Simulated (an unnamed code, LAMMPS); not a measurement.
# Glassy 60SiO2-40Na2O (mol %) (195 atoms): where an added charge goes, part 4 of 4

Aim: add and remove one electron in glassy 60SiO2-40Na2O (mol %) (195 atoms), with atoms held and relaxed, and read trapping energy and localisation.

unnamed code; Kohn-Sham DFT, PBE, PAW (set soft_2), plane waves.

The cell: 39 Si, 52 Na and 104 O. The quench rate of 20 K/ps is many orders above laboratory rates. The network of bonds at the start is that of the classical potential that made the cell. Sampling is at Γ alone, for a cell whose shortest periodic width is 13 Å.

So far. Step 10 (An extra hole, atoms relaxed): The relaxation converged after 9 steps, 0.248 eV below its start, with a largest force component of 0.037 eV/Å. Step 10 (An extra hole, atoms relaxed): An extra hole, atoms relaxed: the energy stands 5.55 eV below that of the reference, with a moment of 1.00 μB.

## Step 11: An extra hole, levels at the relaxed geometry

A single point at the new geometry gives levels and spin density.

Input and log are left out; they have the form of those shown for this kind of step.

Run time: 3.1 min. Hardware: 8 threads of Arm Neoverse V2, shared host; peak memory 7.6 GiB.

An extra hole, levels at the relaxed geometry: the energy stands 5.55 eV below that of the reference, with a moment of 1.00 μB.

A closer look about O101, which holds the most spin: 12 atoms, nearest first, numbered in the order of the input, with positions taken from that point.

```csv
atom,x,y,z,distance (Å),Löwdin charge (e),moment (μB)
O101,0.00,0.00,0.00,0.00,-0.81,0.35
Si28,-0.11,1.72,-0.26,1.74,1.63,0.00
Na80,-2.05,-0.59,0.25,2.14,0.78,0.00
O114,-0.23,1.31,-1.86,2.29,-0.83,0.30
O120,1.36,1.86,0.63,2.39,-0.80,0.01
Na58,2.26,-0.85,0.10,2.41,0.77,0.00
Na40,1.11,-0.48,-2.21,2.52,0.78,0.00
Na47,0.01,-2.40,-0.84,2.54,0.78,0.00
Na75,0.49,-0.87,2.42,2.62,0.79,0.00
O153,-1.85,1.91,0.06,2.66,-0.80,0.00
O172,-1.03,1.29,2.72,3.18,-0.79,0.00
O194,2.89,0.56,-1.71,3.41,-1.00,0.00
```

The distance from O101 to O114 changes most, from 2.55 Å in the neutral cell to 2.29 Å.

The levels nearest the highest filled one (over half full), pooled over k-points and spins:

```csv
level less the highest filled one (eV),occupation
-0.216,1
-0.190,1
-0.0589,1
0,0.911
0.0465,0.089
3.67,0
3.68,0
4.94,0
```

Spin density in the ac plane at fractional y = 0.219, with atoms of Si and Na and O within 0.2 Å of it.

Ten even steps from '0' (-0.01 × 1e-1 e/Å³) to '9' (5.47 × 1e-1 e/Å³), each cell a mean:
```
0000000000000000000000000000000000000
0000000000000000000000000000000000000
0000000000000000000000000000000000000
0000000000000000000000000000000000000
0000000000000000000000000000000000000
0000000000000000000000000000000000000
0000000000000000000000000000000000000
0000583000000000000000000000000000000
0001891000000000000000000000000000000
0001871000000000000000000000000000000
0000000000000000000000000000000000000
0000000000000000000000000000000000000
0000000000000000000000000000000000000
0000000000000000000000000000000000000
0000000000000000000000000000000000000
0000000000000000000000000000000000000
0000000000000000000000000000000000000
0000000000000000000000000000000000000
0000000000000000000000000000000000000
0000000000000000000000000000000000000
0000000000000000000000000000000000000
0000000000000000000000000000000000000
0000000000000000000000000000000000000
0000000000000000000000000000000000000
```
Columns run along a (13.0 Å), rows up along c (13.0 Å). Atoms in or near the plane, at fractional coordinates: Si at (0.96, 0.88), Si at (0.23, 0.04), Si at (0.33, 0.26), Na at (0.50, 0.44), Na at (0.78, 0.62), Na at (0.01, 0.40), O at (0.13, 0.64), O at (0.88, 0.79), O at (0.11, 0.08), O at (0.71, 0.03), O at (0.66, 0.76).

## Step 12: Neutral at the geometry of the hole

The neutral cell at the new geometry gives the energy of that geometry without the charge.

input.yaml reads:

```yaml
crystal:
  lattice:
    - [12.9957, 0.0, 0.0]
    - [0.0, 12.9957, 0.0]
    - [0.0, 0.0, 12.9957]
  atoms:
    - { symbol: Si, position: [0.14053, 0.37948, 0.90882] }
    - { symbol: Si, position: [0.78503, 0.71389, 0.14629] }
    - { symbol: Si, position: [0.35617, 0.36958, 0.44631] }
    - { symbol: Si, position: [0.42965, 0.88943, 0.15563] }
    - { symbol: Si, position: [0.58197, 0.24898, 0.02648] }
    - { symbol: Si, position: [0.3742, 0.95036, 0.76907] }
    [... 183 atom lines left out ...]
    - { symbol: O, position: [0.60591, 0.17285, 0.5682] }
    - { symbol: O, position: [0.2297, 0.94813, 0.33641] }
    - { symbol: O, position: [0.93176, 0.44211, 0.11704] }
    - { symbol: O, position: [0.46005, 0.44543, 0.24807] }
    - { symbol: O, position: [0.35364, 0.26141, 0.50677] }
    - { symbol: O, position: [0.27428, 0.46175, 0.47264] }
kpoints:
  mp_grid: { grid: [1, 1, 1] }
hamiltonian:
  xc: pbe
scf:
  occupations: { method: fermi_dirac, width: 0.025 }
output:
  forces: true
  stress: true
  populations: true
  dos:
    method: { smearing: { sigma: 0.15 } }
    de: 0.1
    projected: { site_lists: { Na: [Na], O: [O], Si: [Si] } }
  eigenvalues: true
```

Launch:

```console
> dft run input.yaml --threads 8 --pin off --max-ram 15872MiB --backend cpu --events-out ev --progress --plain --runs-dir out
```

Numbers of over 12 decimals in the logs are rounded to 6 here.

What it wrote:

```text
[...]
Crystal: 195 atoms, lattice volume = 2194.821 Å³
Basis set: ecut = 420 eV, 42931 PW (Γ), exchange–correlation on 180×180×180 points (8 copies of the dense FFT grid, shifted against one another)
Bands: 819, of which v1, the nominal top of the filled ones, is band 624 counted from 1 (623 counted from 0)
Symmetry: 1 space group operations
[...]
k-points: 1
[...]
SCF iter   1: F=—  HF=-161285.573082 eV  |F-HF|=—  |Δ(HF+E_count)|=         —  Δρ=4.63e-3  dr2=8.10e-1  ethr=1.77e-3  ⟨swp⟩=6.0  Hψ=3387  notcnv=0  defer=45
[...]
SCF iter   9: F=—  HF=-161285.288126 eV  |F-HF|=—  |Δ(HF+E_count)|=   1.27e-6  Δρ=2.86e-6  dr2=1.52e-7  ethr=1.04e-10  ⟨swp⟩=2.0  Hψ=1093  notcnv=0  defer=188
SCF iter  10: F=-161285.288126 eV  HF=-161285.288126 eV  |F-HF|=2.04e-9  |Δ(HF+E_count)|=   9.91e-8  Δρ=1.30e-6  dr2=3.01e-8  ethr=8.01e-12  ⟨swp⟩=13.0  Hψ=4263  notcnv=0
SCF 1 converged in 10 iterations: F = -161285.288126 eV  dr2 = 3.01e-8
[...]
SCF converged after 10 iterations
Free energy (F): -161285.288126 eV
[...]
Internal energy: -161285.288126 eV  (E = F + TS)
E sigma→0 (E₀):  -161285.288126 eV
Fermi energy:    8.370183 eV
[...]
Σ components = -161285.288126   (vs F -161285.288126, Δ=0.00e0)
--- Forces (eV/Å), atoms counted from 1 ---
  atom   1  Si    -0.10736367    -0.22485541    -0.49114444
  atom   2  Si     0.07992343     0.01698171     0.03977470
  atom   3  Si    -0.68324286    -0.07107636     0.30349575
  atom   4  Si    -0.08133660     0.04263051     0.06307214
[...]
atom 195  O      0.47934344     0.21892932    -0.09575039
  max |Σ_I F_I| component: 1.02e-4 eV/Å
--- Stress (GPa, compression-positive) ---
        9.315537       0.548685      -1.182643
        0.548685       7.438559      -0.484641
       -1.182642      -0.484640       8.802946
  P = ⅓ Tr σ = 8.5190 GPa (85.190 kbar)
--- Band table (eV) ---
[...]
--- Löwdin populations: 195 sites ---
  site symbol       q [e]
     0     Si      2.2996
     1     Si      2.3578
     2     Si      2.4242
[...]
194      O      6.8153
  spilling = 0.008656 (of n_electrons = 1248.000000)
```

Wall time 54 s (8 threads of Arm Neoverse V2, shared host); peak memory 4.1 GiB; 6.9 min of CPU time.

Neutral at the geometry of the hole: the energy stands 0.914 eV above that of the reference.

## Step 13: Energies and spread of the extra charge

Energies are differences within one cell and functional; the shift is the gain plus the neutral cell's energy at the new geometry, that is how much cheaper the vertical process becomes there. The spread is the participation number of the site moments (1/Σw², over the spin inside atomic spheres), with the atom that holds the largest share and the spin that the spheres hold in all.

```csv
carrier,"charged less neutral, atoms held (eV)",gain on relaxing (eV),"neutral cell at that geometry, less the reference (eV)",shift of the vertical energy (eV),"spread, atoms held","spread, relaxed"
electron,9.092,0.004,0.001,0.005,-,-
hole,-5.302,0.248,0.914,1.162,17; O101 12 % of 0.76 μB,3; O101 43 % of 0.80 μB
```

## Step 14: Outcome

The extra electron gains 0.0038 eV as the atoms relax: so small a gain shows no trapping at this level. The cell with the electron keeps a moment of only 0.00 μB where one unpaired electron should give 1 μB: the carrier is shared between both spins, which can hide trapping. The extra hole gains 0.25 eV as the atoms relax, and its spin goes from about 17 to 3 atoms: the atoms trap it, with the largest share on O101. The O101–O114 distance goes from 2.55 to 2.29 Å. The hole is shared among 2 partly filled levels, as near-degenerate levels under the smearing give, and as self-interaction favours. Adding the two vertical energies gives 3.79 eV, against a gap of 3.41 eV in the neutral cell. The zero of the potential cancels in this sum; the excess isn't taken apart here: charging of a small cell, filling of bands on a coarse mesh and the attraction to the background can all enter.

Caveats: Single energies of charged cells hang on the program's zero of potential. In the spin-polarised runs the search for a state of lower energy was switched off. No distortion was seeded, so a trapped state behind a barrier can't be found. Local and semilocal functionals favour spread-out charges, so trapping can be missed. The pressure of 8.5 GPa shows the cell to be compressed for this functional. Charged cells carry a uniform background, with no correction for images.

The DFT runs together took 37 min of wall time.

[Logs are printed without paths, hosts, clocks, repeated set-up lines and the standing remarks that a program may print on its own settings, such as how far it seeks lower states.]

[Hosts, paths, dates, database ids (printed as entryN), source tags and the programs' standing remarks are cut or masked in the printed files.]
